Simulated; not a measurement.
# linear Fe chain: one chain at several levels of theory

How many channels does the linear Fe chain carry, and how sure is the answer?

Method: DFT PBE, plane waves, PAW; relaxation of a chain's period, in the first sound run; inputs show where later runs differ.

## Step 1: Starting point

The cell holds 1 atom: 1 Fe. Its edges and angles: a = 7.500 Å, b = 7.500 Å, c = 2.455 Å, α = 90.0°, β = 90.0°, γ = 90.0°. Vacuum lies along a and b. The structure's axis is c.

## Step 2: The relaxed wire, level PBE, cutoff 420 eV

Band widths follow the bond lengths, so the chain is relaxed first. The atoms and the third cell vector are free; the box across stays fixed as vacuum. Moments are seeded so that a magnetic state can form if it lies lower. A Fermi-Dirac smearing is set since the result may be a metal. The pressure printed is a third of the stress's trace over the whole box, vacuum included; only the stress along the axis is relaxed.

Input file input.yaml:

```yaml
crystal:
  lattice:
    - [7.5, 0.0, 0.0]
    - [0.0, 7.5, 0.0]
    - [0.0, 0.0, 2.4552]
  atoms:
    - { symbol: Fe, position: [0.5, 0.5, 0.0], spin: 3.0 }
magnetization:
  spin_polarized: true
kpoints:
  mp_grid: { grid: [1, 1, 33] }
scf:
  occupations: { method: fermi_dirac, width: 0.05 }
hamiltonian:
  xc: pbe
relax:
  cell: { fix: [a, b, alpha, beta, gamma] }
  max_steps: 60
```

The run is started by

```
$ dft run input.yaml --threads 4 --pin off --max-ram 8192MiB --backend cpu --events-out ev --progress --plain --runs-dir out
```

Numbers of over 12 decimals in the logs are rounded to 6 here.

What it wrote:

```text
Engine: dft, aarch64-unknown-linux-gnu
Pseudopotentials: kind: paw
Pseudopotential: Fe, paw, valence charge 16, recommended cutoff 420 eV (normal), Fe.paw
Functional definition: PBE
  parameter kappa = 0.804
  parameter beta = 0.066725
  exchange = pbe_x(kappa = kappa, mu = beta*pi^2/3)
  correlation = pbe_c(beta = beta)
Crystal: 1 atoms, lattice volume = 138.105 Å³
Basis set: ecut = 420 eV, 2681 PW (Γ), exchange–correlation on 108×108×36 points (8 copies of the dense FFT grid, shifted against one another)
Bands: 14, of which v1, the nominal top of the filled ones, is band 8 counted from 1 (7 counted from 0)
Symmetry: 16 space group operations
Space group: P4/mmm (ITA 123), of the structure as read, at distance tolerance 5.2e-5 Å
Magnetic group: BNS 123.339 (UNI 999), of the structure as read, at distance tolerance 5.2e-5 Å
k-points: 17 of 33
Non-local potential: Fe, projectors of the file, l = 0: 3, l = 1: 2, l = 2: 3, l = 3: 1
PAW form: soft (Blöchl's): semilocal exchange-correlation on the pseudo side does not see the compensation charge
PAW one-centre angular grid: Fe, 590 points (default); XC on 64 Gauss nodes
Initial density: superposition of atomic densities (neutral atoms: chi_scale 0, normalization atom)
Starting moments: Σ|m| = 3 μB on 1 of 1 site
Initial wavefunctions: pseudopotential atomic-orbital guess
Functional: x = pbe(κ = 0.804, μ = 0.219515), c = pbe(β = 0.066725)
SCF iter   1: F=—  HF=-4476.457080 eV  |F-HF|=—  |Δ(HF+E_count)|=         —  Δρ=2.84e-2 (↑2.84e-2 ↓1.73e-2)  dr2=1.28e0  dr2_m=4.54e-1  M=3.444 μB ∫|m|=3.450 μB  β_m=0.30  ethr=3.10e-3  ⟨swp⟩=5.3  Hψ=2705  notcnv=0
Mixer restart at iter 1: flushing history
preconditioner: auto → LDOS  [metal: Δε(μ)=0.018 eV  Ē_g=5.760 eV  σ=0.050 eV  W_gap=0.09  n_scr=20 (ndim 8)  ℏωp=8.9 eV  f_vac=0.670  D(μ)=4.97/eV (n_scr^D=28)]
spin=Collinear: LDOS preconditioning applied to the charge; magnetization (m = ρ↑ − ρ↓) channel mixes plain (no charge-response kernel on spin).
SCF iter   2: F=—  HF=-4476.757394 eV  |F-HF|=—  |Δ(HF+E_count)|=   3.00e-1  Δρ=1.62e-2 (↑1.62e-2 ↓1.42e-2)  dr2=4.07e-1  dr2_m=2.33e-1  M=3.473 μB ∫|m|=3.481 μB  β_m=0.55  ethr=3.10e-3  ⟨swp⟩=2.6  Hψ=1076  notcnv=0  defer=6
SCF iter   3: F=—  HF=-4477.140730 eV  |F-HF|=—  |Δ(HF+E_count)|=   3.83e-1  Δρ=3.51e-3 (↑3.51e-3 ↓3.42e-3)  dr2=1.80e-2  dr2_m=9.13e-3  M=3.412 μB ∫|m|=3.432 μB  β_m=0.58  ethr=2.54e-3  ⟨swp⟩=3.1  Hψ=886  notcnv=0  defer=6
SCF iter   4: F=—  HF=-4477.184567 eV  |F-HF|=—  |Δ(HF+E_count)|=         —  Δρ=2.33e-3 (↑1.04e-3 ↓2.33e-3)  dr2=2.62e-3  dr2_m=2.05e-3  M=3.401 μB ∫|m|=3.425 μB  β_m=0.58  ethr=1.12e-4  ⟨swp⟩=3.0  Hψ=1066  notcnv=0  defer=6
Mixer restart at iter 4: flushing history
SCF iter   5: F=—  HF=-4477.191094 eV  |F-HF|=—  |Δ(HF+E_count)|=   6.53e-3  Δρ=1.54e-3 (↑4.80e-4 ↓1.54e-3)  dr2=7.45e-4  dr2_m=9.26e-4  M=3.396 μB ∫|m|=3.420 μB  β_m=0.79  ethr=1.64e-5  ⟨swp⟩=2.1  Hψ=819  notcnv=0  defer=6
SCF iter   6: F=—  HF=-4477.194586 eV  |F-HF|=—  |Δ(HF+E_count)|=   3.49e-3  Δρ=5.18e-4 (↑3.47e-4 ↓5.18e-4)  dr2=2.59e-4  dr2_m=9.40e-5  M=3.395 μB ∫|m|=3.418 μB  β_m=0.79  ethr=4.65e-6  ⟨swp⟩=2.1  Hψ=949  notcnv=0  defer=6
SCF iter   7: F=—  HF=-4477.194666 eV  |F-HF|=—  |Δ(HF+E_count)|=   8.01e-5  Δρ=3.05e-4 (↑1.60e-4 ↓3.05e-4)  dr2=9.61e-5  dr2_m=3.35e-5  M=3.395 μB ∫|m|=3.418 μB  β_m=0.90  ethr=1.62e-6  ⟨swp⟩=2.0  Hψ=911  notcnv=0  defer=6
SCF iter   8: F=—  HF=-4477.194678 eV  |F-HF|=—  |Δ(HF+E_count)|=   1.16e-5  Δρ=1.33e-4 (↑6.12e-5 ↓1.33e-4)  dr2=6.01e-6  dr2_m=9.58e-6  M=3.395 μB ∫|m|=3.418 μB  β_m=0.82  ethr=6.01e-7  ⟨swp⟩=2.0  Hψ=786  notcnv=0  defer=6
SCF iter   9: F=—  HF=-4477.194698 eV  |F-HF|=—  |Δ(HF+E_count)|=   1.97e-5  Δρ=9.26e-5 (↑1.59e-5 ↓9.26e-5)  dr2=1.94e-6  dr2_m=3.29e-6  M=3.395 μB ∫|m|=3.418 μB  β_m=0.91  ethr=3.76e-8  ⟨swp⟩=2.1  Hψ=845  notcnv=0  defer=6
SCF iter  10: F=—  HF=-4477.194706 eV  |F-HF|=—  |Δ(HF+E_count)|=   8.05e-6  Δρ=2.65e-5 (↑7.43e-6 ↓2.65e-5)  dr2=4.98e-7  dr2_m=2.01e-7  M=3.395 μB ∫|m|=3.418 μB  β_m=0.96  ethr=1.21e-8  ⟨swp⟩=2.0  Hψ=893  notcnv=0  defer=6
SCF iter  11: F=—  HF=-4477.194706 eV  |F-HF|=—  |Δ(HF+E_count)|=   5.81e-7  Δρ=3.88e-6 (↑2.05e-6 ↓3.88e-6)  dr2=7.30e-9  dr2_m=7.29e-9  M=3.395 μB ∫|m|=3.418 μB  β_m=0.97  ethr=3.11e-9  ⟨swp⟩=2.0  Hψ=770  notcnv=0  defer=6
SCF iter  12: F=-4477.194706 eV  HF=-4477.194706 eV  |F-HF|=8.02e-9  |Δ(HF+E_count)|=   2.81e-9  Δρ=1.85e-6 (↑1.79e-6 ↓1.85e-6)  dr2=9.93e-9  dr2_m=7.83e-10  M=3.395 μB ∫|m|=3.418 μB  ethr=4.57e-11  ⟨swp⟩=1.6  Hψ=1425  notcnv=0
SCF 1 converged in 12 iterations: F = -4477.194706 eV  dr2 = 9.93e-9
  greatest PAW one-centre occupation: 1.004 electrons in one spin orbital (limit 2), on the Fe atom at site 0 (counted from 0), in its partial waves of l = 1
relax step   1: F+E_penalty+E_count = -4477.19470630 eV  Δ(F+E_penalty+E_count) = +0.000e0 eV  max|allowed force component| = 0.000e0 eV/Å  Δτ_max = 0.0000 Å  P = -0.889 GPa  Ω = 138.105 Å³  fix = [a, b, alpha, beta, gamma]  reactions: a -0.180, b -0.180 GPa  (12 SCF iters, dr2 threshold 1.00e-7 eV, accepted)
Crystal: 1 atoms, lattice volume = 134.192 Å³
Basis set: ecut = 420 eV, 2615 PW (Γ), exchange–correlation on 108×108×36 points (8 copies of the dense FFT grid, shifted against one another)
Initial density: handed on by an earlier stage of this run
Starting moments: Σ|m| = 3 μB on 1 of 1 site; this step starts from the density that it was given
Initial wavefunctions: those handed on with the density
iter 1 solved again at ethr=3.14e-5 eV; its pass at ethr=3.10e-3 eV (dr2=5.02e-3 eV) is discarded
SCF iter   1: F=—  HF=-4477.242181 eV  |F-HF|=—  |Δ(HF+E_count)|=         —  Δρ=1.99e-3 (↑9.89e-4 ↓1.99e-3)  dr2=5.90e-3  dr2_m=7.88e-4  M=3.393 μB ∫|m|=3.413 μB  β_m=0.30  ethr=3.14e-5  ⟨swp⟩=2.2  Hψ=3172  notcnv=0
preconditioner: auto → LDOS  [metal: Δε(μ)=0.047 eV  Ē_g=5.840 eV  σ=0.050 eV  W_gap=0.23  n_scr=20 (ndim 8)  ℏωp=9.1 eV  f_vac=0.699  D(μ)=2.36/eV (n_scr^D=12)]
spin=Collinear: LDOS preconditioning applied to the charge; magnetization (m = ρ↑ − ρ↓) channel mixes plain (no charge-response kernel on spin).
SCF iter   2: F=—  HF=-4477.241359 eV  |F-HF|=—  |Δ(HF+E_count)|=   8.23e-4  Δρ=1.30e-3 (↑4.64e-4 ↓1.30e-3)  dr2=1.94e-3  dr2_m=4.04e-4  M=3.393 μB ∫|m|=3.412 μB  β_m=0.53  ethr=3.14e-5  ⟨swp⟩=2.0  Hψ=618  notcnv=0
SCF iter   3: F=—  HF=-4477.241576 eV  |F-HF|=—  |Δ(HF+E_count)|=   2.18e-4  Δρ=2.50e-4 (↑1.94e-4 ↓2.50e-4)  dr2=7.42e-5  dr2_m=3.32e-5  M=3.392 μB ∫|m|=3.411 μB  β_m=0.53  ethr=1.21e-5  ⟨swp⟩=2.2  Hψ=736  notcnv=0
[...]
SCF iter   3: F=—  HF=-4477.272490 eV  |F-HF|=—  |Δ(HF+E_count)|=   5.80e-3  Δρ=1.00e-3 (↑1.00e-3 ↓5.81e-4)  dr2=2.47e-4  dr2_m=6.39e-4  M=3.329 μB ∫|m|=3.346 μB  β_m=0.71  ethr=1.46e-5  ⟨swp⟩=2.2  Hψ=887  notcnv=0
SCF iter   4: F=—  HF=-4477.273074 eV  |F-HF|=—  |Δ(HF+E_count)|=   5.84e-4  Δρ=5.22e-4 (↑1.75e-4 ↓5.22e-4)  dr2=1.75e-4  dr2_m=1.14e-4  M=3.314 μB ∫|m|=3.331 μB  β_m=0.85  ethr=1.55e-6  ⟨swp⟩=2.1  Hψ=946  notcnv=0
SCF iter   5: F=—  HF=-4477.273131 eV  |F-HF|=—  |Δ(HF+E_count)|=   5.65e-5  Δρ=5.52e-5 (↑2.38e-5 ↓5.52e-5)  dr2=9.93e-7  dr2_m=1.55e-6  M=3.311 μB ∫|m|=3.328 μB  β_m=0.93  ethr=1.10e-6  ⟨swp⟩=2.8  Hψ=921  notcnv=0
SCF iter   6: F=—  HF=-4477.273135 eV  |F-HF|=—  |Δ(HF+E_count)|=   4.12e-6  Δρ=2.34e-5 (↑2.31e-5 ↓2.34e-5)  dr2=6.08e-7  dr2_m=4.07e-7  M=3.311 μB ∫|m|=3.328 μB  β_m=0.94  ethr=6.21e-9  ⟨swp⟩=2.4  Hψ=974  notcnv=0
SCF iter   7: F=—  HF=-4477.273135 eV  |F-HF|=—  |Δ(HF+E_count)|=   4.04e-7  Δρ=1.13e-5 (↑2.66e-6 ↓1.13e-5)  dr2=1.14e-7  dr2_m=3.42e-8  M=3.310 μB ∫|m|=3.328 μB  β_m=0.97  ethr=3.80e-9  ⟨swp⟩=2.9  Hψ=825  notcnv=0
SCF iter   8: F=—  HF=-4477.273135 eV  |F-HF|=—  |Δ(HF+E_count)|=   3.71e-8  Δρ=1.07e-6 (↑1.07e-6 ↓5.42e-7)  dr2=2.34e-9  dr2_m=4.10e-10  M=3.310 μB ∫|m|=3.328 μB  β_m=0.94  ethr=7.10e-10  ⟨swp⟩=3.0  Hψ=812  notcnv=0
SCF iter   9: F=-4477.273135 eV  HF=-4477.273135 eV  |F-HF|=2.91e-11  |Δ(HF+E_count)|=   1.01e-9  Δρ=6.67e-7 (↑1.54e-7 ↓6.67e-7)  dr2=1.91e-10  dr2_m=1.27e-10  M=3.310 μB ∫|m|=3.328 μB  ethr=1.46e-11  ⟨swp⟩=1.9  Hψ=1466  notcnv=0
SCF 3 converged in 9 iterations: F = -4477.273135 eV  dr2 = 1.91e-10
  greatest PAW one-centre occupation: 1.005 electrons in one spin orbital (limit 2), on the Fe atom at site 0 (counted from 0), in its partial waves of l = 1
relax step   3: F+E_penalty+E_count = -4477.27313533 eV  Δ(F+E_penalty+E_count) = -3.144e-2 eV  max|allowed force component| = 0.000e0 eV/Å  Δτ_max = 0.0000 Å  P = -0.107 GPa  Ω = 127.460 Å³  energy of the carried Pulay correction = +5.786e-4 eV  fix = [a, b, alpha, beta, gamma]  reactions: a -0.184, b -0.184 GPa  (9 SCF iters, dr2 threshold 1.00e-7 eV, accepted)
Basis set: ecut = 420 eV, 2511 PW (Γ), exchange–correlation on 108×108×32 points (8 copies of the dense FFT grid, shifted against one another)
Initial wavefunctions: pseudopotential atomic-orbital guess (no wavefunctions were taken with the density)
iter 1 solved again at ethr=1.02e-7 eV; its pass at ethr=3.10e-3 eV (dr2=1.64e-5 eV) is discarded
SCF iter   1: F=—  HF=-4477.272479 eV  |F-HF|=—  |Δ(HF+E_count)|=         —  Δρ=7.12e-5 (↑4.36e-5 ↓7.12e-5)  dr2=9.31e-6  dr2_m=4.98e-7  M=3.311 μB ∫|m|=3.329 μB  β_m=0.65  ethr=1.02e-7  ⟨swp⟩=3.1  Hψ=3971  notcnv=0
preconditioner: auto → LDOS  [metal: Δε(μ)=0.044 eV  Ē_g=6.062 eV  σ=0.050 eV  W_gap=0.21  n_scr=8 (ndim 8)  ℏωp=9.3 eV  f_vac=0.704  D(μ)=2.16/eV (n_scr^D=12)]
spin=Collinear: LDOS preconditioning applied to the charge; magnetization (m = ρ↑ − ρ↓) channel mixes plain (no charge-response kernel on spin).
SCF iter   2: F=—  HF=-4477.272480 eV  |F-HF|=—  |Δ(HF+E_count)|=   1.14e-6  Δρ=5.35e-5 (↑5.35e-5 ↓2.89e-5)  dr2=6.53e-6  dr2_m=2.31e-7  M=3.311 μB ∫|m|=3.328 μB  β_m=0.58  ethr=5.82e-8  ⟨swp⟩=2.0  Hψ=784  notcnv=0
SCF iter   3: F=—  HF=-4477.272479 eV  |F-HF|=—  |Δ(HF+E_count)|=   1.57e-6  Δρ=1.57e-5 (↑1.57e-5 ↓1.41e-5)  dr2=3.44e-7  dr2_m=1.58e-7  M=3.310 μB ∫|m|=3.328 μB  β_m=0.63  ethr=4.08e-8  ⟨swp⟩=2.0  Hψ=591  notcnv=0
SCF iter   4: F=—  HF=-4477.272479 eV  |F-HF|=—  |Δ(HF+E_count)|=   5.51e-8  Δρ=1.30e-5 (↑1.30e-5 ↓3.76e-6)  dr2=2.63e-7  dr2_m=4.36e-8  M=3.310 μB ∫|m|=3.328 μB  β_m=0.69  ethr=2.15e-9  ⟨swp⟩=2.1  Hψ=895  notcnv=0
SCF iter   5: F=—  HF=-4477.272479 eV  |F-HF|=—  |Δ(HF+E_count)|=   1.29e-8  Δρ=2.02e-6 (↑2.02e-6 ↓1.49e-6)  dr2=1.99e-9  dr2_m=2.99e-9  M=3.310 μB ∫|m|=3.328 μB  β_m=0.84  ethr=1.65e-9  ⟨swp⟩=2.0  Hψ=681  notcnv=0
SCF iter   6: F=—  HF=-4477.272479 eV  |F-HF|=—  |Δ(HF+E_count)|=   1.29e-8  Δρ=1.32e-6 (↑1.32e-6 ↓6.90e-7)  dr2=8.69e-10  dr2_m=8.61e-10  M=3.310 μB ∫|m|=3.328 μB  β_m=0.92  ethr=1.24e-11  ⟨swp⟩=2.9  Hψ=845  notcnv=0
SCF iter   7: F=—  HF=-4477.272479 eV  |F-HF|=—  |Δ(HF+E_count)|=   9.92e-9  Δρ=3.57e-7 (↑5.89e-8 ↓3.57e-7)  dr2=4.67e-11  dr2_m=4.13e-11  M=3.310 μB ∫|m|=3.328 μB  β_m=0.96  ethr=5.43e-12  ⟨swp⟩=2.6  Hψ=704  notcnv=0
SCF iter   8: F=—  HF=-4477.272479 eV  |F-HF|=—  |Δ(HF+E_count)|=  4.22e-10  Δρ=9.86e-8 (↑9.86e-8 ↓9.77e-8)  dr2=4.82e-12  dr2_m=9.09e-12  M=3.310 μB ∫|m|=3.328 μB  β_m=0.98  ethr=1.00e-12  ⟨swp⟩=2.7  Hψ=733  notcnv=0
SCF iter   9: F=-4477.272479 eV  HF=-4477.272479 eV  |F-HF|=4.00e-11  |Δ(HF+E_count)|=  9.09e-13  Δρ=2.99e-8 (↑2.31e-8 ↓2.99e-8)  dr2=1.81e-13  dr2_m=7.45e-13  M=3.310 μB ∫|m|=3.328 μB  ethr=1.00e-12  ⟨swp⟩=3.8  Hψ=1818  notcnv=0
SCF 4 converged in 9 iterations: F = -4477.272479 eV  dr2 = 1.81e-13
relax step   4: F+E_penalty+E_count = -4477.27247853 eV  Δ(F+E_penalty+E_count) = +6.568e-4 eV  max|allowed force component| = 0.000e0 eV/Å  Δτ_max = 0.0000 Å  P = -0.105 GPa  Ω = 127.460 Å³  fix = [a, b, alpha, beta, gamma]  reactions: a -0.182, b -0.182 GPa  stress off target by 5.00e-2 GPa on what of the cell is left free  SCF on the basis re-selected at this cell (its energy is not comparable with the rows above)  (9 SCF iters)
basis re-selected at this cell: Δ(F+E_penalty+E_count) = +6.568e-4 eV, ΔP = +0.002 GPa vs the last step (what re-selecting the basis moved, of the pressure what is left beyond the Pulay correction that the steps carried, after the strain that the cell walked since its last selection, with what the two solves' SCF thresholds leave and, on support functions, any second-order correction that the steps lacked; it is no measure of the basis error at this ecutwfc). The dense FFT grid was sized anew with the basis: this SCF ran on 54×54×16 points, the steps before it on 54×54×18, so part of this shift can come from that change (see relax.cell in the input reference). [rest of the remark cut]
SCF converged after 9 iterations
Magnetization: 3.3103 μB (9.6551 up, 6.3449 down)
Absolute magnetization: 3.3277 μB (∫|ρ↑−ρ↓|, with the PAW one-centre terms)
Spin contamination: 0.0208 ħ² per cell (⟨S²⟩ above its minimum at these occupations)
Per-site moments (μB) at R_I (Å): [(2.954997, 0.934704)]
Free energy (F): -4477.272479 eV
Harris-Foulkes:  -4477.272479 eV  (|F-HF|=4.00e-11)
Internal energy: -4477.254430 eV  (E = F + TS)
E sigma→0 (E₀):  -4477.263454 eV
Entropy (-TS):   -0.018048 eV (-18.048 meV/atom)
Fermi energy:    -1.857543 eV
--- Per-component energies (eV) ---
  E_band       = -539.028838
  E_kinetic    = 346.045517
  E_local      = -5727.297133  (includes V_loc(G=0)·N_el)
  E_nonlocal   = 229.297731
  E_hartree    = 2534.802610
  E_xc         = -112.884804
  E_vxc        = -144.895495  (∫ρ·V_xc dr)
  E_paw        = -1373.772042  (= ΣΔE_a)
  E_vpaw       = -311.785520  (= ΣTr[D̂ρ^β])
  E_aug_tail   = 0.000827  (compensation charges beyond the density's cutoff)
  E_ewald      = -373.447136
  E_smearing   = -0.018048  (= −TS)
  E_closure    = 0.000000  (closes the sum)
  Σ components = -4477.272479   (vs F -4477.272479, Δ=0.00e0)
--- Forces (eV/Å), atoms counted from 1 ---
  atom   1  Fe     0.00000000     0.00000000     0.00000000
  max |Σ_I F_I| component: 2.27e-28 eV/Å
--- Stress (GPa, compression-positive) ---
       -0.181882       0.000000       0.000000
        0.000000      -0.181882       0.000000
        0.000000       0.000000       0.049961
  P = ⅓ Tr σ = -0.1046 GPa (-1.046 kbar)
--- Relaxed structure (3 steps of the walk, 3 accepted, 1 SCFs on fresh bases) ---
  F+E_penalty+E_count = -4477.27247853 eV   max|allowed force component| = 0.000e0 eV/Å   (the final SCF, on the basis selected at the relaxed cell)
  cell:  # Å, volume = 127.4597 Å³
    - [7.5, 0.0, 0.0]
    - [0.0, 7.5, 0.0]
    - [0.0, 0.0, 2.265950]
  atoms:
    - { symbol: Fe, position: [0.5, 0.5, 0.0] }
```

Wall time 5 s (4 threads of Arm Neoverse V2, shared host); peak memory 0.4 GiB.

The steps of the relaxation:

```tsv
step	energy less that of the first step (eV)	largest force component (eV/Å)	pressure (GPa)	volume (Å³)
1	0.0000	0.0000	-0.89	138.10
2	-0.0470	0.0000	-0.62	134.19
3	-0.0784	0.0000	-0.11	127.46
4*	-0.0778	0.0000	-0.10	127.46
```

Relaxation steps marked * repeat the geometry before them on a plane-wave basis chosen anew for their cell, so energy and pressure can jump there.

```tsv
cell as run	before	after	change
c (Å)	2.455	2.266	-7.7 %
```

The relaxed structure:

```xyz
1
Lattice="7.5000 0.0000 0.0000 0.0000 7.5000 0.0000 0.0000 0.0000 2.2659" Properties=species:S:1:pos:R:3
Fe    3.7500    3.7500    0.0000
```

This step gave:

```yaml
energy_at_zero_smearing: -4477.2635 eV
total_moment: 3.310 μB
absolute_moment: 3.328 μB
cell_length_along_the_wire: 2.266 Å
```

Site moment by atom:

```tsv
atom	site moment (μB)
Fe1	2.95
```

The cell's length comes to 2.266 Å with an absolute moment of 3.33 μB a cell.

[end of part 1 of 4]

[Logs are printed without paths, hosts, clocks, repeated set-up lines and the standing remarks that a program may print on its own settings, such as how far it seeks lower states.]

[Hosts, paths, dates, database ids (printed as entryN), source tags and the programs' standing remarks are cut or masked in the printed files.]
